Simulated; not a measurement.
**A low-energy model for K2WBr6 (started from the K2PtCl6 type) (Fm-3m): bands, U and J**

How strongly is the local Coulomb interaction screened in K2WBr6 (started from the K2PtCl6 type) (Fm-3m)?

Calculated with an electronic-structure code; non-magnetic PBE, then constrained RPA, plane waves, PAW.

This is a report of a sequence of runs, with most program output left out.

The structure was built from a prototype and need not be the compound's stable phase.

### 1. Set-up

It takes space group Fm-3m (No. 225, cubic). Conventional cell: a = 10.542 Å, b = 10.542 Å, c = 10.542 Å, α = 90.00°, β = 90.00°, γ = 90.00°. Nearest to K lie 12 Br at 3.73 Å. Nearest to W lie 6 Br at 2.54 Å. Nearest to Br lie 1 W at 2.54 Å and 4 K at 3.73 Å. Farther neighbours and most contacts between anions are not listed.

The structure was relaxed with PBE. The structure type comes from a generator and need not be one that this composition takes. The structure was generated from a model, not taken from a measurement. The runs that relaxed it are not among those shown. The program's search for lower electronic states was switched off, so nothing shows that the state found is the lowest. Spin-orbit coupling is left out unless a step names it. The default PAW set here is soft_2. Its files were made with PBE.

### 2. PBE bands and orbital weights

This step: DFT, PBE, plane waves, PAW.

Contents of input.yaml:

```yaml
crystal:
  lattice:
    - [0.0, 5.27123186, 5.27123186]
    - [5.27123186, 0.0, 5.27123186]
    - [5.27123186, 5.27123186, 0.0]
  atoms:
    - { symbol: K, position: [0.25, 0.25, 0.25] }
    - { symbol: K, position: [0.75, 0.75, 0.75] }
    - { symbol: W, position: [0.0, 0.0, 0.0] }
    - { symbol: Br, position: [0.2408207978, 0.2408207978, 0.7591792022] }
    - { symbol: Br, position: [0.7591792022, 0.7591792022, 0.2408207978] }
    - { symbol: Br, position: [0.2408207978, 0.7591792022, 0.2408207978] }
    - { symbol: Br, position: [0.7591792022, 0.2408207978, 0.7591792022] }
    - { symbol: Br, position: [0.7591792022, 0.2408207978, 0.2408207978] }
    - { symbol: Br, position: [0.2408207978, 0.7591792022, 0.7591792022] }
kpoints:
  mp_grid: { grid: [4, 4, 4] }
  band_path:
    path:
      - [[0.0, 0.0, 0.0], [0.5, 0.0, 0.5], [0.625, 0.25, 0.625]]
      - [[0.375, 0.375, 0.75], [0.0, 0.0, 0.0], [0.5, 0.5, 0.5], [0.5, 0.25, 0.75], [0.5, 0.0, 0.5]]
    npoints: 10
hamiltonian:
  xc: pbe
scf:
  occupations: { method: gaussian, width: 0.08 }
  n_extra_bands: 19
  max_iter: 150
  lower_state_search: "off"
output:
  eigenvalues: true
  forces: true
  stress: true
  fatbands: true
  write_density: true
  write_potential: true
  elf: true
  volumetric_format: npy
```

Run with:

```
$ dft run input.yaml --threads 4 --pin off --max-ram 14745MiB --backend cpu --events-out ev --progress --plain --runs-dir out
```

Elapsed: 16 s, on 4 threads of Arm Neoverse V1, shared host; peak memory 0.95 GiB.

This step gave:

```
pressure : 0.03169 GPa
```

The electronic bands at the labelled points (eV, zero at the Fermi level):

| point | band 34 | band 35 | band 36 | band 37 | band 38 | band 39 | band 40 | band 41 |
| --- | --- | --- | --- | --- | --- | --- | --- | --- |
| Γ | -1.94 | -1.94 | -1.94 | -0.19 | -0.19 | -0.19 | 2.43 | 3.14 |
| halfway | -2.32 | -2.32 | -1.95 | -0.21 | 0.11 | 0.11 | 2.44 | 3.13 |
| X | -2.48 | -2.48 | -1.96 | -0.22 | 0.37 | 0.37 | 1.91 | 3.13 |
| halfway | -2.60 | -2.47 | -2.01 | -0.18 | 0.34 | 0.35 | 1.98 | 3.07 |
| U | -2.57 | -2.44 | -2.13 | -0.08 | 0.27 | 0.30 | 2.16 | 2.93 |
| jump to K | -2.57 | -2.44 | -2.13 | -0.08 | 0.27 | 0.30 | 2.16 | 2.93 |
| halfway | -2.27 | -2.23 | -2.11 | -0.04 | 0.01 | 0.02 | 2.77 | 2.84 |
| Γ | -1.94 | -1.94 | -1.94 | -0.19 | -0.19 | -0.19 | 2.43 | 3.14 |
| halfway | -2.16 | -2.16 | -2.07 | -0.11 | -0.04 | -0.04 | 2.91 | 2.91 |
| L | -2.34 | -2.34 | -2.26 | -0.07 | 0.09 | 0.09 | 2.75 | 2.75 |
| halfway | -2.44 | -2.34 | -2.29 | 0.03 | 0.08 | 0.23 | 2.45 | 2.80 |
| W | -2.69 | -2.30 | -2.30 | 0.08 | 0.08 | 0.37 | 2.21 | 2.84 |
| halfway | -2.60 | -2.57 | -2.05 | -0.13 | 0.29 | 0.37 | 2.04 | 3.01 |
| X | -2.48 | -2.48 | -1.96 | -0.22 | 0.37 | 0.37 | 1.91 | 3.13 |

Of the projections kept (W 5d, Br 4p), the largest for each band there; the rest of the weight can lie on other orbitals:

| point | band 34 | band 35 | band 36 | band 37 | band 38 | band 39 | band 40 | band 41 |
| --- | --- | --- | --- | --- | --- | --- | --- | --- |
| Γ | Br 4p 1.00 | Br 4p 1.00 | Br 4p 1.00 | W 5d 0.75 | W 5d 0.75 | W 5d 0.75 | - | W 5d 0.52 |
| X | Br 4p 0.99 | Br 4p 0.99 | Br 4p 1.00 | W 5d 0.77 | W 5d 0.70 | W 5d 0.70 | W 5d 0.56 | W 5d 0.53 |
| U | Br 4p 0.99 | Br 4p 0.99 | Br 4p 0.99 | W 5d 0.74 | W 5d 0.70 | W 5d 0.70 | W 5d 0.54 | W 5d 0.53 |
| K | Br 4p 0.99 | Br 4p 0.99 | Br 4p 0.99 | W 5d 0.74 | W 5d 0.70 | W 5d 0.70 | W 5d 0.54 | W 5d 0.53 |
| Γ | Br 4p 1.00 | Br 4p 1.00 | Br 4p 1.00 | W 5d 0.75 | W 5d 0.75 | W 5d 0.75 | - | W 5d 0.52 |
| L | Br 4p 0.99 | Br 4p 0.99 | Br 4p 1.00 | W 5d 0.73 | W 5d 0.72 | W 5d 0.72 | W 5d 0.54 | W 5d 0.54 |

ELF in the ac plane of the conventional cell at fractional y = 0.000, with atoms of W and Br within 0.2 Å of it. It is the smooth field of the valence electrons, not physical close to the nuclei.

Ten even steps from '0' (0.00) to '9' (0.88), each cell a mean:
```
574388314985100000379722695366
542268999973000000158999974235
433225899730023431015898732234
987311344101578886301344102589
479730000016998799730000015885
049961000048982159961000048971
379951000037971049851000037994
998620011014787788620011014799
764102576311467775212566310357
210037999852223322247999851012
000269976885256663379768984000
000379600595364264388202885100
000379722695366574388314985100
000158999974235542268999973000
431015898732234433225899730023
886301344102589987311344101578
799730000015885479730000016998
159961000048971049961000048982
049851000037994379951000037971
788620011014799998620011014787
775212566310357764102576311467
322247999851012210037999852223
663379768984000000269976885256
264388202885100000379600595364
```
Columns run along a (10.5 Å), rows up along c (10.5 Å), edges of the conventional cell, whose origin can differ from the input's. Atoms in or near the plane, at fractional coordinates: W at (0.00, 0.00), W at (0.50, 0.50), Br at (0.00, 0.24), Br at (0.50, 0.74), Br at (0.50, 0.26), Br at (0.00, 0.76), Br at (0.24, 0.00), Br at (0.74, 0.50), Br at (0.76, 0.00), Br at (0.26, 0.50).

Electrostatic potential energy in the ac plane of the conventional cell at fractional y = 0.000, with atoms of W and Br within 0.2 Å of it. With pseudopotentials it is smooth inside the atoms' cores, unlike the true potential.

Ten even steps from '_' (-72 eV) to '@' (9 eV), each cell a mean:
```
__::++%%%%++..__..++@@@@@@@@@@@@@@@@@@@@##::____::##%%##--..
==++%%@@@@%%**++**%%@@@@@@@@@@@@@@@@@@@@@@##++++##@@@@%%**++
%%%%@@@@@@@@@@@@@@@@@@@@@@@@@@@@@@@@@@@@@@@@@@@@@@@@@@@@%%%%
##%%@@@@@@@@@@@@@@@@@@@@@@@@@@@@@@@@@@@@@@@@@@@@@@@@@@@@%%##
..--##@@@@@@@@@@@@@@@@@@@@##==--**%%@@@@@@@@@@@@@@@@@@%%++::
____**@@@@@@@@@@@@@@@@@@%%--____..**@@@@@@@@@@@@@@@@@@%%::__
__::##@@@@@@@@@@@@@@@@@@%%--____..**@@@@@@@@@@@@@@@@@@%%==..
**##@@@@@@@@@@@@@@@@@@@@@@##==--++%%@@@@@@@@@@@@@@@@@@@@%%**
@@@@@@@@@@@@@@@@@@@@@@@@@@@@%%%%%%@@@@@@@@@@@@@@@@@@@@@@@@@@
@@@@@@@@@@@@@@%%%%@@@@@@@@%%####%%%%@@@@@@%%%%%%@@@@@@@@@@@@
@@@@@@@@@@%%++::::++%%@@%%++--::==##%%@@##--::==##@@@@@@@@@@
@@@@@@@@@@##::____..##%%##--____..++%%%%==______==%%@@@@@@@@
@@@@@@@@@@##::____::##%%##--..__::++%%%%++..__..++@@@@@@@@@@
@@@@@@@@@@@@##++++##@@@@%%**++==++%%@@@@%%**++**%%@@@@@@@@@@
@@@@@@@@@@@@@@@@@@@@@@@@@@%%%%%%%%@@@@@@@@@@@@@@@@@@@@@@@@@@
@@@@@@@@@@@@@@@@@@@@@@@@@@%%####%%@@@@@@@@@@@@@@@@@@@@@@@@@@
--**%%@@@@@@@@@@@@@@@@@@%%++::..--##@@@@@@@@@@@@@@@@@@@@##==
__..**@@@@@@@@@@@@@@@@@@%%::______**@@@@@@@@@@@@@@@@@@%%--__
__..**@@@@@@@@@@@@@@@@@@%%==..__::##@@@@@@@@@@@@@@@@@@%%--__
--++%%@@@@@@@@@@@@@@@@@@@@%%****##@@@@@@@@@@@@@@@@@@@@@@##==
%%%%@@@@@@@@@@@@@@@@@@@@@@@@@@@@@@@@@@@@@@@@@@@@@@@@@@@@@@%%
##%%%%@@@@@@%%%%%%@@@@@@@@@@@@@@@@@@@@@@@@@@%%%%@@@@@@@@%%##
::==##%%@@##--::==##@@@@@@@@@@@@@@@@@@@@%%++::::++%%@@%%++--
__..++%%%%==______==%%@@@@@@@@@@@@@@@@@@##::____..##%%##--__
```
Columns run along a (10.5 Å; values clipped at the 3rd and 97th percentile), rows up along c (10.5 Å), edges of the conventional cell, whose origin can differ from the input's. Atoms in or near the plane, at fractional coordinates: W at (0.00, 0.00), W at (0.50, 0.50), Br at (0.00, 0.24), Br at (0.50, 0.74), Br at (0.50, 0.26), Br at (0.00, 0.76), Br at (0.24, 0.00), Br at (0.74, 0.50), Br at (0.76, 0.00), Br at (0.26, 0.50).

### 3. Constrained RPA: W t2g, bands v1 to c2, 2×2×2 mesh, medium accuracy

Constrained RPA screens the interaction with every transition except those inside the target bands, which a later many-body model would treat itself.

This step: constrained RPA on PBE, plane waves, PAW.

input.yaml, the sections that differ from step 2:

```yaml
kpoints:
  mp_grid: { grid: [4, 4, 4] }
output:
  crpa:
    kmesh: [2, 2, 2]
    target_bands: [v1, c2]
    projections: [{ species: W, l: d, shell: 5, orbitals: [dxz, dyz, dxy] }]
  local_orbitals:
    kmesh: [4, 4, 4]
    orbitals: [{ species: W, l: d, shell: 5, orbitals: [dxz, dyz, dxy] }]
    window: { bands: [v1, c2] }
    seedname: lo
# crystal, hamiltonian, scf: as in step 2
```

Run time: 31 s. Hardware: 4 threads; peak memory 1.1 GiB.

Numbers from this step:

```yaml
u: 3.041 eV
u_prime_inter_orbital: 2.482 eV
j: 0.2403 eV
bare_v: 9.940 eV
bare_j: 0.3484 eV
stated_bound_on_u: 0.005568 eV
u_over_bare_v: 0.3059
electrons_in_the_window: 2.000
head_of_the_constrained_inverse_dielectric_matrix: 0.2820
least_eigenvalue_of_the_projection_s_overlap: 0.6985
target_functions: 3
bands_in_the_sums: 78
r_m_s_miss_of_the_model_bands: 0.001454 eV
width_of_the_target_bands: 0.5912 eV
weight_of_the_projected_orbitals_in_the_window: 0.7260
```

On the W t2g shell, screening brings the on-site interaction from 9.9 eV down to U = 3.04 eV.

Kanamori averages over each shell's functions. Crpa shells, by row:

| site | element | shell | orbitals | U (eV) | U' (eV) | J (eV) | bare V (eV) | bare V' (eV) | bare J (eV) | bound on U (eV) |
| --- | --- | --- | --- | --- | --- | --- | --- | --- | --- | --- |
| 3 | W | 5D | 3 | 3.041 | 2.482 | 0.2403 | 9.94 | 9.152 | 0.3484 | 0.005568 |

Density-density elements U_iijj, eV. U matrix, by row:

| orbital | W3 dxz | W3 dyz | W3 dxy |
| --- | --- | --- | --- |
| W3 dxz | 3.041 | 2.482 | 2.482 |
| W3 dyz | 2.482 | 3.041 | 2.482 |
| W3 dxy | 2.482 | 2.482 | 3.041 |

Exchange elements U_ijji, eV. J matrix, by row:

| orbital | W3 dxz | W3 dyz | W3 dxy |
| --- | --- | --- | --- |
| W3 dxz | - | 0.24 | 0.24 |
| W3 dyz | 0.24 | - | 0.24 |
| W3 dxy | 0.24 | 0.24 | - |

Projected local orbitals of the target window. Electronic bands along the path, in eV, zero at the Fermi level; # counts the bands kept:

| point | #1 | #2 | #3 |
| --- | --- | --- | --- |
| Γ | -0.19 | -0.19 | -0.19 |
| halfway | -0.21 | 0.11 | 0.11 |
| X | -0.22 | 0.37 | 0.37 |
| halfway | -0.18 | 0.34 | 0.35 |
| U | -0.08 | 0.28 | 0.30 |
| jump to K | -0.08 | 0.28 | 0.30 |
| halfway | -0.05 | 0.02 | 0.02 |
| Γ | -0.19 | -0.19 | -0.19 |
| halfway | -0.11 | -0.04 | -0.04 |
| L | -0.07 | 0.09 | 0.09 |
| halfway | 0.03 | 0.08 | 0.23 |
| W | 0.08 | 0.08 | 0.37 |
| halfway | -0.13 | 0.29 | 0.37 |
| X | -0.22 | 0.37 | 0.37 |

The same for Kohn-Sham, solved directly:

| point | #1 | #2 | #3 |
| --- | --- | --- | --- |
| Γ | -0.19 | -0.19 | -0.19 |
| X | -0.22 | 0.37 | 0.37 |
| U | -0.08 | 0.27 | 0.30 |
| K | -0.08 | 0.27 | 0.30 |
| Γ | -0.19 | -0.19 | -0.19 |
| L | -0.07 | 0.09 | 0.09 |
| W | 0.08 | 0.08 | 0.37 |
| X | -0.22 | 0.37 | 0.37 |

Onsite levels, by row:

| orbital | level less Fermi level (eV) |
| --- | --- |
| W3 dxz | 0.0758 |
| W3 dyz | 0.0758 |
| W3 dxy | 0.0758 |

Largest distinct elements between sites. Hoppings, by row:

| from | to | cell | distance (Å) | t (eV) |
| --- | --- | --- | --- | --- |
| W3 dyz | W3 dyz | 1 0 0 | 7.455 | -0.0722 |
| W3 dxz | W3 dxy | 0 1 -1 | 7.455 | -0.0104 |
| W3 dxz | W3 dxz | -1 1 1 | 10.54 | 0.0055 |
| W3 dyz | W3 dyz | 0 -2 2 | 14.91 | -0.0047 |
| W3 dxz | W3 dxz | -1 0 0 | 7.455 | 0.0023 |
| W3 dxy | W3 dxz | -1 2 0 | 12.91 | 0.0011 |
| W3 dxz | W3 dyz | -1 2 0 | 12.91 | -3.00e-4 |
| W3 dyz | W3 dxz | 0 0 -2 | 14.91 | 2.00e-4 |
| W3 dyz | W3 dyz | 2 1 -1 | 16.67 | 1.00e-4 |
| W3 dxz | W3 dxz | 1 -1 1 | 10.54 | 1.00e-4 |
| W3 dxy | W3 dxy | 2 -2 -2 | 21.09 | 0 |
| W3 dyz | W3 dyz | -3 1 1 | 18.26 | 0 |

### 4. Constrained RPA: W t2g + anion p, bands v19 to c2, 2×2×2 mesh, medium accuracy

Changes to input.yaml since step 3:

```diff
@@ -27,8 +27,12 @@
     kmesh: [2, 2, 2]
-    target_bands: [v1, c2]
-    projections: [{ species: W, l: d, shell: 5, orbitals: [dxz, dyz, dxy] }]
+    target_bands: [v19, c2]
+    projections:
+      - { species: W, l: d, shell: 5, orbitals: [dxz, dyz, dxy] }
+      - { species: Br, l: p, shell: 4 }
   local_orbitals:
     kmesh: [4, 4, 4]
-    orbitals: [{ species: W, l: d, shell: 5, orbitals: [dxz, dyz, dxy] }]
-    window: { bands: [v1, c2] }
+    orbitals:
+      - { species: W, l: d, shell: 5, orbitals: [dxz, dyz, dxy] }
+      - { species: Br, l: p, shell: 4 }
+    window: { bands: [v19, c2] }
     seedname: lo
```

The job ended after 2.8 min (4 threads; peak memory 1.8 GiB).

This step gave:

* U: 4.494 eV
* U prime (inter-orbital): 3.694 eV
* J: 0.3786 eV
* bare V: 12.65 eV
* bare J: 0.5172 eV
* stated bound on U: 0.005620 eV
* U over bare V: 0.3554
* electrons in the window: 38
* head of the constrained inverse dielectric matrix: 0.3487
* least eigenvalue of the projection's overlap: 0.5972
* target functions: 21
* bands in the sums: 78
* r.m.s. miss of the model bands: 2.19e-4 eV
* width of the target bands: 6.647 eV
* weight of the projected orbitals in the window: 0.9641

On the W t2g shell, screening brings the on-site interaction from 12.6 eV down to U = 4.49 eV.

Kanamori averages over each shell's functions. Crpa shells, by row:

| site | element | shell | orbitals | U (eV) | U' (eV) | J (eV) | bare V (eV) | bare V' (eV) | bare J (eV) | bound on U (eV) |
| --- | --- | --- | --- | --- | --- | --- | --- | --- | --- | --- |
| 3 | W | 5D | 3 | 4.494 | 3.694 | 0.3786 | 12.65 | 11.58 | 0.5172 | 0.00562 |
| 4 | Br | 4P | 3 | 5.288 | 4.331 | 0.427 | 12.03 | 10.57 | 0.6465 | 0.007025 |
| 5 | Br | 4P | 3 | 5.288 | 4.331 | 0.427 | 12.03 | 10.57 | 0.6465 | 0.007025 |
| 6 | Br | 4P | 3 | 5.288 | 4.331 | 0.427 | 12.03 | 10.57 | 0.6465 | 0.007025 |
| 7 | Br | 4P | 3 | 5.288 | 4.331 | 0.427 | 12.03 | 10.57 | 0.6465 | 0.007025 |
| 8 | Br | 4P | 3 | 5.288 | 4.331 | 0.427 | 12.03 | 10.57 | 0.6465 | 0.007025 |
| 9 | Br | 4P | 3 | 5.288 | 4.331 | 0.427 | 12.03 | 10.57 | 0.6465 | 0.007025 |

Projected local orbitals of the target window. Electronic bands along the path, in eV, zero at the Fermi level; # counts the bands kept:

| point | #16 | #17 | #18 | #19 | #20 | #21 |
| --- | --- | --- | --- | --- | --- | --- |
| Γ | -1.94 | -1.94 | -1.94 | -0.19 | -0.19 | -0.19 |
| halfway | -2.32 | -2.32 | -1.95 | -0.21 | 0.11 | 0.11 |
| X | -2.48 | -2.48 | -1.96 | -0.22 | 0.37 | 0.37 |
| halfway | -2.60 | -2.47 | -2.01 | -0.18 | 0.34 | 0.35 |
| U | -2.57 | -2.44 | -2.13 | -0.08 | 0.27 | 0.30 |
| jump to K | -2.57 | -2.44 | -2.13 | -0.08 | 0.27 | 0.30 |
| halfway | -2.27 | -2.23 | -2.11 | -0.04 | 0.01 | 0.02 |
| Γ | -1.94 | -1.94 | -1.94 | -0.19 | -0.19 | -0.19 |
| halfway | -2.16 | -2.16 | -2.07 | -0.11 | -0.04 | -0.04 |
| L | -2.34 | -2.34 | -2.26 | -0.07 | 0.09 | 0.09 |
| halfway | -2.44 | -2.34 | -2.29 | 0.03 | 0.08 | 0.23 |
| W | -2.69 | -2.30 | -2.30 | 0.08 | 0.08 | 0.37 |
| halfway | -2.60 | -2.57 | -2.05 | -0.13 | 0.29 | 0.37 |
| X | -2.48 | -2.48 | -1.96 | -0.22 | 0.37 | 0.37 |

The same for Kohn-Sham, solved directly:

| point | #16 | #17 | #18 | #19 | #20 | #21 |
| --- | --- | --- | --- | --- | --- | --- |
| Γ | -1.94 | -1.94 | -1.94 | -0.19 | -0.19 | -0.19 |
| X | -2.48 | -2.48 | -1.96 | -0.22 | 0.37 | 0.37 |
| U | -2.57 | -2.44 | -2.13 | -0.08 | 0.27 | 0.30 |
| K | -2.57 | -2.44 | -2.13 | -0.08 | 0.27 | 0.30 |
| Γ | -1.94 | -1.94 | -1.94 | -0.19 | -0.19 | -0.19 |
| L | -2.34 | -2.34 | -2.26 | -0.07 | 0.09 | 0.09 |
| W | -2.69 | -2.30 | -2.30 | 0.08 | 0.08 | 0.37 |
| X | -2.48 | -2.48 | -1.96 | -0.22 | 0.37 | 0.37 |

Onsite levels, by row:

| orbital | level less Fermi level (eV) |
| --- | --- |
| W3 dxz | -1.076 |
| W3 dyz | -1.076 |
| W3 dxy | -1.076 |
| Br4 pz | -4.363 |
| Br4 px | -3.06 |
| Br4 py | -3.06 |
| Br5 pz | -4.363 |
| Br5 px | -3.06 |
| Br5 py | -3.06 |
| Br6 pz | -3.06 |
| Br6 px | -3.06 |
| Br6 py | -4.363 |
| Br7 pz | -3.06 |
| Br7 px | -3.06 |
| Br7 py | -4.363 |
| Br8 pz | -3.06 |
| Br8 px | -4.363 |
| Br8 py | -3.06 |
| Br9 pz | -3.06 |
| Br9 px | -4.363 |
| Br9 py | -3.06 |

Largest distinct elements between sites. Hoppings, by row:

| from | to | cell | distance (Å) | t (eV) |
| --- | --- | --- | --- | --- |
| Br4 py | W3 dyz | 0 0 1 | 2.539 | -0.9914 |
| Br5 pz | Br4 pz | 1 1 -1 | 5.078 | 0.7682 |
| Br5 py | Br7 pz | 0 1 -1 | 3.59 | -0.2581 |
| Br7 py | Br4 py | 1 0 0 | 3.59 | 0.2482 |
| Br9 py | Br6 px | 0 0 0 | 3.864 | 0.2257 |
| Br4 pz | Br9 px | 0 -1 0 | 3.59 | 0.1633 |
| Br6 py | Br9 px | 0 0 0 | 3.864 | 0.1495 |
| Br9 pz | Br8 pz | -1 1 1 | 5.078 | -0.1433 |
| Br4 pz | Br9 pz | 0 0 0 | 3.864 | 0.1346 |
| Br8 pz | Br6 pz | 1 -1 0 | 3.59 | -0.0958 |
| Br4 px | Br6 px | 0 0 0 | 3.864 | -0.0579 |
| Br8 py | Br9 py | 1 -1 0 | 5.275 | 0.0401 |

### 5. The windows together

Times are wall times on 4 threads of Arm Neoverse V1, shared host, good to a factor of about two.

| target | bands | functions | width (eV) | bare V (eV) | U (eV) | U′ (eV) | J (eV) | U/V | time |
| --- | --- | --- | --- | --- | --- | --- | --- | --- | --- |
| W t2g | v1–c2 | 3 | 0.59 | 9.94 | 3.04 | 2.48 | 0.24 | 0.31 | 31 s |
| W t2g + anion p | v19–c2 | 21 | 6.65 | 12.65 | 4.49 | 3.69 | 0.38 | 0.36 | 2.8 min |

### 6. Outcome

```
W t2g           : U 3.04 eV, U′ 2.48 eV, J 0.24 eV, bare V 9.9 eV
W t2g + anion p : U 4.49 eV, U′ 3.69 eV, J 0.38 eV, bare V 12.6 eV
method          : constrained RPA on non-magnetic PBE, 2×2×2 mesh, static; search for lower states off
```

For W t2g, screening cuts the on-site interaction from 9.94 eV to 3.04 eV. U − 2J differs from U′ by +0.08 eV, so the Kanamori relation holds well. U is 5.1 times the width of the target bands. With the window W t2g + anion p U becomes 4.49 eV and the bare V 12.65 eV, so U/V goes from 0.31 to 0.36. The parent state is non-magnetic and the interaction static (zero frequency); U depends on the window and the orbitals, so it belongs to this model alone. The bands cross the Fermi level under this constraint, which need not be the crystal's state: magnetic order, correlation or a lattice distortion may open a gap. Spin-orbit coupling, which is strong for atoms this heavy, is left out. A window that holds the anion p bands defines a model with explicit ligands; its U belongs to that model and is not the U of DFT+U. Coarse meshes can leave U off its limit, most where the target bands are metallic.

[Paths, hosts, dates, memory and timing lines, banners, echoed tables and standing remarks are left out of the program output.]

[Logs are printed without paths, hosts, clocks, repeated set-up lines and the standing remarks that a program may print on its own settings, such as how far it seeks lower states.]

[Runs of the session that timed out or met a known fault of the program may be left out.]

[Hosts, paths, dates, database ids (printed as entryN), source tags and the programs' standing remarks are cut or masked in the printed files.]
